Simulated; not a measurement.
# 6-layer 1T-NiS2 (AA) in a perpendicular field

What dipole does a perpendicular field induce in the 6-layer 1T-NiS2 (AA)? A positive field points along +c.

Method: plane-wave DFT, PBE-D3(BJ), built-in PAW.

## (1) Starting point

The cell holds 18 atoms: 12 S and 6 Ni. Cell: a = 3.350 Å, b = 3.350 Å, c = 85.424 Å, α = 90.0°, β = 90.0°, γ = 120.0°. Regions: layer 1: 1T-NiS2, 3 atoms (2 S and 1 Ni); layer 2: 1T-NiS2, 3 atoms (2 S and 1 Ni); layer 3: 1T-NiS2, 3 atoms (2 S and 1 Ni); layer 4: 1T-NiS2, 3 atoms (2 S and 1 Ni); layer 5: 1T-NiS2, 3 atoms (2 S and 1 Ni); layer 6: 1T-NiS2, 3 atoms (2 S and 1 Ni). Vacuum lies along c.

## (2) Relaxing the slab

The starting cell is a guess, so the in-plane lattice and the atoms are relaxed first, with the slab cut off from its images along the normal.

File input.yaml:

```yaml
crystal:
  lattice:
    - [3.35, 0.0, 0.0]
    - [-1.675, 2.9011851027, 0.0]
    - [0.0, 0.0, 85.4244764332]
  atoms:
    - { symbol: S, position: [0.6666666667, 0.3333333333, 0.3406517806] }
    - { symbol: Ni, position: [0.0, 0.0, 0.3525770087] }
    - { symbol: S, position: [0.3333333333, 0.6666666667, 0.3645022368] }
    - { symbol: S, position: [0.6666666667, 0.3333333333, 0.3996209771] }
    - { symbol: Ni, position: [0.0, 0.0, 0.4115462052] }
    - { symbol: S, position: [0.3333333333, 0.6666666667, 0.4234714333] }
    - { symbol: S, position: [0.6666666667, 0.3333333333, 0.4585901736] }
    - { symbol: Ni, position: [0.0, 0.0, 0.4705154017] }
    - { symbol: S, position: [0.3333333333, 0.6666666667, 0.4824406299] }
    - { symbol: S, position: [0.6666666667, 0.3333333333, 0.5175593701] }
    - { symbol: Ni, position: [0.0, 0.0, 0.5294845983] }
    - { symbol: S, position: [0.3333333333, 0.6666666667, 0.5414098264] }
    - { symbol: S, position: [0.6666666667, 0.3333333333, 0.5765285667] }
    - { symbol: Ni, position: [0.0, 0.0, 0.5884537948] }
    - { symbol: S, position: [0.3333333333, 0.6666666667, 0.6003790229] }
    - { symbol: S, position: [0.6666666667, 0.3333333333, 0.6354977632] }
    - { symbol: Ni, position: [0.0, 0.0, 0.6474229913] }
    - { symbol: S, position: [0.3333333333, 0.6666666667, 0.6593482194] }
  periodic: [true, true, false]
kpoints:
  mp_grid: { grid: [12, 12, 1] }
hamiltonian:
  xc: pbe
  dispersion: d3bj
scf:
  occupations: { method: fermi_dirac, width: 0.05 }
  convergence: { dr2_threshold: 1.0e-09 }
relax:
  f_tol: 0.004
  max_steps: 90
  cell: {}
output:
  write_potential: true
  write_density: true
  volumetric_format: npy
```

Run with:

```console
> dft run input.yaml --threads 4 --pin off --max-ram 16384MiB --backend cpu --events-out ev --progress --plain --runs-dir out
```

Numbers of over 12 decimals in the logs are rounded to 6 here.

The log of the run:

```text
Warning: relax.cell: scf.convergence.dr2_threshold = 1e-9 eV is looser than the 1.29901841932e-10 eV advised for a relaxation that steers and ends on the stress (1e-10 eV for each atom of the cell: 18, times the square of relax.cell.stress_2d_tol = 0.05 N/m over 37.2 Å (the atoms' height at the walk's start and 5 Å past either face), 1.343e-2 GPa, over a crystal's default 0.05). What an SCF threshold leaves in a stress goes as its square root, and in the free energy as the threshold itself, and one threshold admits the most on a small cell: [figures from the program's tests cut] Set scf.convergence.dr2_threshold to 1.29901841932e-10 eV or tighter. [rest of the remark cut]
Engine: dft, aarch64-unknown-linux-gnu
Pseudopotentials: kind: paw
Pseudopotential: S, paw, valence charge 6, recommended cutoff 420 eV (normal), S.paw
Pseudopotential: Ni, paw, valence charge 18, recommended cutoff 420 eV (normal), Ni.paw
Functional definition: PBE
  parameter kappa = 0.804
  parameter beta = 0.066725
  exchange = pbe_x(kappa = kappa, mu = beta*pi^2/3)
  correlation = pbe_c(beta = beta)
Crystal: 18 atoms, lattice volume = 830.238 Å³
Basis set: ecut = 420 eV, 16413 PW (Γ), exchange–correlation on 48×48×1152 points (8 copies of the dense FFT grid, shifted against one another)
Bands: 108, of which v1, the nominal top of the filled ones, is band 90 counted from 1 (89 counted from 0)
Symmetry: 12 space group operations
Space group: P-3m1 (ITA 164), of the structure as read, at distance tolerance 9.4e-5 Å
k-points: 19 of 144
Non-local potential: S, projectors of the file, l = 0: 2, l = 1: 2, l = 2: 2
Non-local potential: Ni, projectors of the file, l = 0: 3, l = 1: 2, l = 2: 3, l = 3: 1
PAW form: soft (Blöchl's): semilocal exchange-correlation on the pseudo side does not see the compensation charge
PAW one-centre angular grid: S, 110 points (default); XC on 64 Gauss nodes
PAW one-centre angular grid: Ni, 590 points (default); XC on 64 Gauss nodes
Initial density: superposition of atomic densities (neutral atoms: chi_scale 0, normalization atom), corrected by the library's trained network
Initial wavefunctions: pseudopotential atomic-orbital guess
Functional: x = pbe(κ = 0.804, μ = 0.219515), c = pbe(β = 0.066725)
SCF iter   1: F=—  HF=-45871.540931 eV  |F-HF|=—  |Δ(HF+E_count)|=         —  Δρ=3.26e-3  dr2=5.24e-1  ethr=1.77e-3  ⟨swp⟩=14.7  Hψ=13817  notcnv=0  defer=20
preconditioner: auto → LDOS  [metal: Δε(μ)=0.047 eV  Ē_g=8.140 eV  σ=0.050 eV  W_gap=0.22  n_scr=56 (ndim 8)  ℏωp=14.8 eV  f_vac=0.643  D(μ)=5.67/eV (n_scr^D=30)  β→1.0]
SCF iter   2: F=—  HF=-45871.542583 eV  |F-HF|=—  |Δ(HF+E_count)|=   1.65e-3  Δρ=3.33e-3  dr2=8.49e-2  ethr=2.91e-4  ⟨swp⟩=4.0  Hψ=3614  notcnv=0  defer=28
SCF iter   3: F=—  HF=-45871.540429 eV  |F-HF|=—  |Δ(HF+E_count)|=   2.15e-3  Δρ=2.15e-3  dr2=3.56e-2  ethr=4.72e-5  ⟨swp⟩=2.7  Hψ=4042  notcnv=0  defer=28
SCF iter   4: F=—  HF=-45871.538413 eV  |F-HF|=—  |Δ(HF+E_count)|=   2.02e-3  Δρ=5.42e-4  dr2=3.70e-3  ethr=1.98e-5  ⟨swp⟩=2.9  Hψ=3246  notcnv=0  defer=27
SCF iter   5: F=—  HF=-45871.538357 eV  |F-HF|=—  |Δ(HF+E_count)|=   5.56e-5  Δρ=1.02e-4  dr2=2.93e-4  ethr=2.05e-6  ⟨swp⟩=2.3  Hψ=3041  notcnv=0  defer=28
SCF iter   6: F=—  HF=-45871.538436 eV  |F-HF|=—  |Δ(HF+E_count)|=   7.89e-5  Δρ=6.56e-5  dr2=3.83e-5  ethr=1.63e-7  ⟨swp⟩=3.1  Hψ=4375  notcnv=0  defer=28
SCF iter   7: F=—  HF=-45871.538364 eV  |F-HF|=—  |Δ(HF+E_count)|=   7.22e-5  Δρ=2.57e-5  dr2=9.70e-6  ethr=2.13e-8  ⟨swp⟩=2.9  Hψ=3932  notcnv=0  defer=28
SCF iter   8: F=—  HF=-45871.538399 eV  |F-HF|=—  |Δ(HF+E_count)|=   3.43e-5  Δρ=1.29e-5  dr2=1.65e-6  ethr=5.39e-9  ⟨swp⟩=2.3  Hψ=2954  notcnv=0  defer=28
SCF iter   9: F=—  HF=-45871.538399 eV  |F-HF|=—  |Δ(HF+E_count)|=   5.36e-7  Δρ=3.89e-6  dr2=2.72e-7  ethr=9.19e-10  ⟨swp⟩=2.6  Hψ=3248  notcnv=0  defer=28
SCF iter  10: F=—  HF=-45871.538400 eV  |F-HF|=—  |Δ(HF+E_count)|=   5.99e-7  Δρ=2.35e-6  dr2=4.74e-8  ethr=1.51e-10  ⟨swp⟩=2.3  Hψ=3487  notcnv=0  defer=28
SCF iter  11: F=—  HF=-45871.538400 eV  |F-HF|=—  |Δ(HF+E_count)|=   5.15e-8  Δρ=7.86e-7  dr2=5.52e-9  ethr=2.63e-11  ⟨swp⟩=2.7  Hψ=3440  notcnv=0  defer=28
SCF iter  12: F=-45871.538400 eV  HF=-45871.538400 eV  |F-HF|=4.69e-9  |Δ(HF+E_count)|=   2.31e-8  Δρ=1.94e-7  dr2=2.49e-10  ethr=1.00e-12  ⟨swp⟩=11.3  Hψ=16136  notcnv=0
SCF 1 converged in 12 iterations: F = -45871.538400 eV  dr2 = 2.49e-10
  greatest PAW one-centre occupation: 1.000 electrons in one spin orbital (limit 2), on the Ni atom at site 10 (counted from 0), in its partial waves of l = 1
relax step   1: F+E_penalty+E_count = -45871.53839972 eV  Δ(F+E_penalty+E_count) = +0.000e0 eV  max|allowed force component| = 1.974e0 eV/Å  Δτ_max = 0.0000 Å  P = +27.041 N/m  Ω = 830.238 Å³  fix = [c, alpha, beta]  reactions: c +0.000 N/m  (12 SCF iters, accepted)
Crystal: 18 atoms, lattice volume = 809.634 Å³
Basis set: ecut = 420 eV, 16089 PW (Γ), exchange–correlation on 48×48×1152 points (8 copies of the dense FFT grid, shifted against one another)
Initial density: handed on by an earlier stage of this run
Initial wavefunctions: those handed on with the density
iter 1 solved again at ethr=1.53e-4 eV; its pass at ethr=3.10e-3 eV (dr2=2.75e-1 eV) is discarded
SCF iter   1: F=—  HF=-45873.095145 eV  |F-HF|=—  |Δ(HF+E_count)|=         —  Δρ=9.95e-3  dr2=2.86e-1  ethr=1.53e-4  ⟨swp⟩=3.7  Hψ=12375  notcnv=0
preconditioner: auto → LDOS  [metal: Δε(μ)=0.041 eV  Ē_g=7.912 eV  σ=0.050 eV  W_gap=0.20  n_scr=56 (ndim 8)  ℏωp=15.0 eV  f_vac=0.642  D(μ)=6.92/eV (n_scr^D=32)  β→1.0]
SCF iter   2: F=—  HF=-45873.113338 eV  |F-HF|=—  |Δ(HF+E_count)|=   1.82e-2  Δρ=3.31e-3  dr2=7.99e-2  ethr=1.53e-4  ⟨swp⟩=3.6  Hψ=3437  notcnv=0
SCF iter   3: F=—  HF=-45873.107466 eV  |F-HF|=—  |Δ(HF+E_count)|=   5.87e-3  Δρ=2.73e-3  dr2=5.85e-2  ethr=4.44e-5  ⟨swp⟩=3.5  Hψ=5149  notcnv=0  defer=2
SCF iter   4: F=—  HF=-45873.101737 eV  |F-HF|=—  |Δ(HF+E_count)|=   5.73e-3  Δρ=9.06e-4  dr2=9.11e-3  ethr=3.25e-5  ⟨swp⟩=2.1  Hψ=2884  notcnv=0  defer=6
SCF iter   5: F=—  HF=-45873.101061 eV  |F-HF|=—  |Δ(HF+E_count)|=   6.76e-4  Δρ=1.45e-4  dr2=2.12e-4  ethr=5.06e-6  ⟨swp⟩=2.1  Hψ=3396  notcnv=0  defer=7
SCF iter   6: F=—  HF=-45873.101059 eV  |F-HF|=—  |Δ(HF+E_count)|=   1.32e-6  Δρ=9.15e-5  dr2=9.08e-5  ethr=1.18e-7  ⟨swp⟩=3.2  Hψ=4584  notcnv=0  defer=7
SCF iter   7: F=—  HF=-45873.100810 eV  |F-HF|=—  |Δ(HF+E_count)|=   2.49e-4  Δρ=2.63e-5  dr2=1.40e-5  ethr=5.04e-8  ⟨swp⟩=2.5  Hψ=3095  notcnv=0  defer=7
[...]
preconditioner: auto → LDOS  [metal: Δε(μ)=0.027 eV  Ē_g=7.870 eV  σ=0.050 eV  W_gap=0.13  n_scr=56 (ndim 8)  ℏωp=14.8 eV  f_vac=0.674  D(μ)=8.77/eV (n_scr^D=36)  β→1.0]
SCF iter   2: F=—  HF=-45873.650323 eV  |F-HF|=—  |Δ(HF+E_count)|=   1.00e-2  Δρ=1.02e-5  dr2=8.49e-7  ethr=1.92e-9  ⟨swp⟩=4.7  Hψ=7368  notcnv=0  defer=11
SCF iter   3: F=—  HF=-45873.650318 eV  |F-HF|=—  |Δ(HF+E_count)|=   4.98e-6  Δρ=6.49e-6  dr2=2.55e-7  ethr=4.71e-10  ⟨swp⟩=2.7  Hψ=3620  notcnv=0  defer=10
SCF iter   4: F=—  HF=-45873.650318 eV  |F-HF|=—  |Δ(HF+E_count)|=   4.18e-7  Δρ=8.91e-7  dr2=8.31e-9  ethr=1.42e-10  ⟨swp⟩=2.7  Hψ=3048  notcnv=0  defer=10
SCF iter   5: F=—  HF=-45873.650319 eV  |F-HF|=—  |Δ(HF+E_count)|=   1.64e-6  Δρ=7.58e-7  dr2=3.77e-9  ethr=4.62e-12  ⟨swp⟩=3.0  Hψ=4347  notcnv=0  defer=10
iter 6 met the thresholds in force, and the SCF goes on: an eigenvalue changes by 1.09 meV, over its tolerance of 1.08 meV (output.eigenvalues, Limitations)
SCF iter   6: F=-45873.650320 eV  HF=-45873.650320 eV  |F-HF|=2.28e-8  |Δ(HF+E_count)|=   4.83e-7  Δρ=1.62e-7  dr2=2.49e-10  ethr=1.00e-12  ⟨swp⟩=18.3  Hψ=19520  notcnv=0
iter 7 met the thresholds in force, and the SCF goes on: an eigenvalue changes by 3.02 meV, over its tolerance of 1.02 meV (output.eigenvalues, Limitations)
SCF iter   7: F=-45873.650320 eV  HF=-45873.650320 eV  |F-HF|=1.21e-8  |Δ(HF+E_count)|=   2.75e-8  Δρ=3.96e-8  dr2=1.62e-11  ethr=1.00e-12  ⟨swp⟩=8.5  Hψ=12887  notcnv=0
Mixer restart at iter 7: flushing history
SCF iter   8: F=-45873.650320 eV  HF=-45873.650320 eV  |F-HF|=6.44e-8  |Δ(HF+E_count)|=  5.53e-10  Δρ=6.01e-7  dr2=3.37e-8  ethr=1.00e-12  ⟨swp⟩=1.2  Hψ=2026  notcnv=0  κ⁻¹=1.0e0(r=1)
SCF iter   9: F=-45873.650320 eV  HF=-45873.650320 eV  |F-HF|=1.37e-8  |Δ(HF+E_count)|=   5.03e-9  Δρ=2.95e-7  dr2=1.71e-9  ethr=1.00e-12  ⟨swp⟩=1.0  Hψ=2020  notcnv=0  κ⁻¹=5.6e-3(r=2)
SCF iter  10: F=-45873.650320 eV  HF=-45873.650320 eV  |F-HF|=4.73e-10  |Δ(HF+E_count)|=   7.50e-9  Δρ=2.68e-8  dr2=8.71e-12  ethr=1.00e-12  ⟨swp⟩=8.9  Hψ=11720  notcnv=0
SCF 15 converged in 10 iterations: F = -45873.650320 eV  dr2 = 8.71e-12
relax step  15: F+E_penalty+E_count = -45873.65031997 eV  Δ(F+E_penalty+E_count) = -2.563e-4 eV  max|allowed force component| = 3.855e-3 eV/Å  Δτ_max = 0.0000 Å  P = -0.014 N/m  Ω = 835.361 Å³  fix = [c, alpha, beta]  reactions: c -0.000 N/m  stress off target by 1.40e-2 N/m on what of the cell is left free  SCF on the basis re-selected at this cell (its energy is not comparable with the rows above)  (10 SCF iters)
basis re-selected at this cell: Δ(F+E_penalty+E_count) = -2.563e-4 eV, ΔP = -0.016 N/m vs the last step (what re-selecting the basis moved, of the pressure what is left beyond the Pulay correction that the steps carried, after the strain that the cell walked since its last selection, with what the two solves' SCF thresholds leave and, on support functions, any second-order correction that the steps lacked; it is no m [...]
WARN: The output density's exchange-correlation potential varies sharply where the density is thin. Do not read a vacuum level from v_tot or v_xc, or from such a field of the output density. On a cell that repeats whose density bears no net charge and no dipole along the vacuum's axis use v_es (v_loc + v_h of the components); under efield.dipole_correction with no amplitude use v_es + v_field, which holds any externa [...]
SCF converged after 10 iterations
an eigenvalue changed by more than its tolerance at an iteration that met the thresholds in force, so the SCF went on 2 times, its first undamped step at iteration 7: the last check found none over its tolerance
Free energy (F): -45873.650320 eV
Harris-Foulkes:  -45873.650320 eV  (|F-HF|=4.73e-10)
Internal energy: -45873.579004 eV  (E = F + TS)
E sigma→0 (E₀):  -45873.614662 eV
Entropy (-TS):   -0.071316 eV (-3.962 meV/atom)
Fermi energy:    -5.515326 eV
--- Per-component energies (eV) ---
  E_band       = -5259.624688
  E_kinetic    = 2972.583899
  E_local      = -3785863.935901  (includes V_loc(G=0)·N_el)
  E_nonlocal   = 4136.924070
  E_hartree    = 1889189.627511
  E_xc         = -1676.700402
  E_vxc        = -1709.792197  (∫ρ·V_xc dr)
  E_paw        = -16961.906610  (= ΣΔE_a)
  E_vpaw       = -3174.665543  (= ΣTr[D̂ρ^β])
  E_aug_tail   = 0.003036  (compensation charges beyond the density's cutoff)
  E_ewald      = 1862336.531934
  E_disp       = -6.706541  (pairwise vdW)
  E_smearing   = -0.071316  (= −TS)
  E_closure    = -0.000000  (closes the sum)
  Σ components = -45873.650320   (vs F -45873.650320, Δ=0.00e0)
--- Forces (eV/Å), atoms counted from 1 ---
  atom   1  S      0.00000000    -0.00000000     0.00057189
  atom   2  Ni     0.00000000    -0.00000000     0.00013308
  atom   3  S     -0.00000000     0.00000000    -0.00080217
  atom   4  S      0.00000000    -0.00000000     0.00214030
  atom   5  Ni    -0.00000000    -0.00000000    -0.00385453
  atom   6  S      0.00000000     0.00000000     0.00200590
  atom   7  S      0.00000000     0.00000000    -0.00116808
  atom   8  Ni     0.00000000    -0.00000000     0.00042349
  atom   9  S      0.00000000     0.00000000     0.00077168
  atom  10  S      0.00000000    -0.00000000    -0.00077168
  atom  11  Ni    -0.00000000     0.00000000    -0.00042349
  atom  12  S      0.00000000     0.00000000     0.00116808
  atom  13  S      0.00000000     0.00000000    -0.00200590
  atom  14  Ni     0.00000000     0.00000000     0.00385453
  atom  15  S      0.00000000     0.00000000    -0.00214030
  atom  16  S      0.00000000    -0.00000000     0.00080217
  atom  17  Ni     0.00000000     0.00000000    -0.00013308
  atom  18  S     -0.00000000     0.00000000    -0.00057189
  max |Σ_I F_I| component: 3.47e-18 eV/Å
--- 2D stress c σ (N/m, compression-positive) ---
       -0.014026      -0.000000      -0.000000
       -0.000000      -0.014026      -0.000000
       -0.000000      -0.000000      -0.000000
  P = ½ c Tr σ = -0.0140 N/m
--- Band table (eV; the first three rows and the last of 19) ---
  k-point 0: bands = [... 86 lower, -5.5969, -5.0348, -4.6228, -4.6228, -4.5227, -4.4587, -4.4587, -4.2458, ... 14 higher]
  k-point 1: bands = [... 86 lower, -5.3139, -5.2475, -5.0220, -4.7545, -4.7217, -4.5630, -4.5322, -4.3808, ... 14 higher]
  k-point 2: bands = [... 86 lower, -6.0156, -5.7531, -5.4703, -5.1391, -4.8946, -4.8710, -4.7578, -4.6754, ... 14 higher]
  k-point 18: bands = [... 86 lower, -7.1966, -7.1966, -7.1019, -7.1019, -5.6939, -5.6939, -5.4149, -5.4149, ... 14 higher]
  the weakly bound empty levels are not read free of the cell's end (no_gap_told)
--- Relaxed structure (14 steps of the walk, 13 accepted, 1 SCFs on fresh bases) ---
  F+E_penalty+E_count = -45873.65031997 eV   max|allowed force component| = 3.855e-3 eV/Å   (the final SCF, on the basis selected at the relaxed cell)
  cell:  # Å, volume = 835.3609 Å³
    - [3.360320, 0, 0]
    - [-1.680160, 2.910122, 0]
    - [0, 0, 85.4244764332]
  atoms:
    - { symbol: S, position: [0.666667, 0.333333, 0.356029] }
    - { symbol: Ni, position: [0, 0, 0.369742] }
    - { symbol: S, position: [0.333333, 0.666667, 0.383075] }
    - { symbol: S, position: [0.666667, 0.333333, 0.408411] }
    - { symbol: Ni, position: [0, 0, 0.421870] }
    - { symbol: S, position: [0.333333, 0.666667, 0.435404] }
    - { symbol: S, position: [0.666667, 0.333333, 0.460505] }
    - { symbol: Ni, position: [0, 0, 0.473995] }
    - { symbol: S, position: [0.333333, 0.666667, 0.487525] }
    - { symbol: S, position: [0.666667, 0.333333, 0.512475] }
    - { symbol: Ni, position: [0, 0, 0.526005] }
    - { symbol: S, position: [0.333333, 0.666667, 0.539495] }
    - { symbol: S, position: [0.666667, 0.333333, 0.564596] }
    - { symbol: Ni, position: [0, 0, 0.578130] }
    - { symbol: S, position: [0.333333, 0.666667, 0.591589] }
    - { symbol: S, position: [0.666667, 0.333333, 0.616925] }
    - { symbol: Ni, position: [0, 0, 0.630258] }
    - { symbol: S, position: [0.333333, 0.666667, 0.643971] }
```

Elapsed: 18 min, on 4 threads of Arm Neoverse N1, shared host; peak memory 2.9 GiB.

This run has no spin polarisation, although Ni can carry a moment.

Relaxation path:

| step | energy less that of the first step (eV) | largest force component (eV/Å) | volume (Å³) |
| --- | --- | --- | --- |
| 1 | 0.0000 | 1.9741 | 830.24 |
| 2 | -1.5625 | 0.5834 | 809.63 |
| 3 | -1.7904 | 0.1282 | 818.94 |
| 4 | -1.8585 | 0.0728 | 823.06 |
| 5 | -1.9220 | 0.0740 | 826.01 |
| 6 | -1.9852 | 0.0664 | 827.47 |
| 7 | -2.0391 | 0.0494 | 828.34 |
| 8 | -2.0840 | 0.0324 | 831.50 |
| 9 | -2.1021 | 0.0617 | 833.03 |
| 10 | -2.0872 | 0.1288 | 837.71 |
| 11 | -2.1102 | 0.0242 | 835.42 |
| 12 | -2.1115 | 0.0152 | 835.59 |
| 13 | -2.1117 | 0.0062 | 835.37 |
| 14 | -2.1117 | 0.0039 | 835.36 |
| 15* | -2.1119 | 0.0039 | 835.36 |

Relaxation steps marked * repeat the geometry before them on a plane-wave basis chosen anew for their cell, so energy and pressure can jump there. Relaxation step 10 was tried and not accepted.

Forces are held to the 12 operations that the run works with; a distortion that breaks them can't arise in this run.

| cell as run | before | after | change |
| --- | --- | --- | --- |
| a (Å) | 3.350 | 3.360 | +0.3 % |
| b (Å) | 3.350 | 3.360 | +0.3 % |

The atoms that moved most (Å, along periodic axes as changes of fractional coordinates times the final cell, across vacuum about the mean position):

| atom | dx | dy | dz | length |
| --- | --- | --- | --- | --- |
| S16 | 0.000 | 0.000 | -1.587 | 1.587 |
| S3 | 0.000 | 0.000 | 1.587 | 1.587 |
| Ni2 | 0.000 | 0.000 | 1.466 | 1.466 |
| Ni17 | 0.000 | 0.000 | -1.466 | 1.466 |
| S1 | 0.000 | 0.000 | 1.314 | 1.314 |
| S18 | 0.000 | 0.000 | -1.314 | 1.314 |
| S13 | 0.000 | 0.000 | -1.019 | 1.019 |
| S6 | 0.000 | 0.000 | 1.019 | 1.019 |

Numbers from this step:

```yaml
energy_at_zero_smearing: -45873.6147 eV
```

The lattice constant a goes from 3.350 to 3.360 Å.

(Continued in part 2 of 2.)

[Logs are printed without paths, hosts, clocks, repeated set-up lines and the standing remarks that a program may print on its own settings, such as how far it seeks lower states.]

[Hosts, paths, dates, database ids (printed as entryN), source tags and the programs' standing remarks are cut or masked in the printed files.]

[Maps of the electrostatic potential energy from the program leave out the sawtooth potential of an applied field or a dipole correction, so their vacuum need not be flat; planar profiles and work functions include it.]
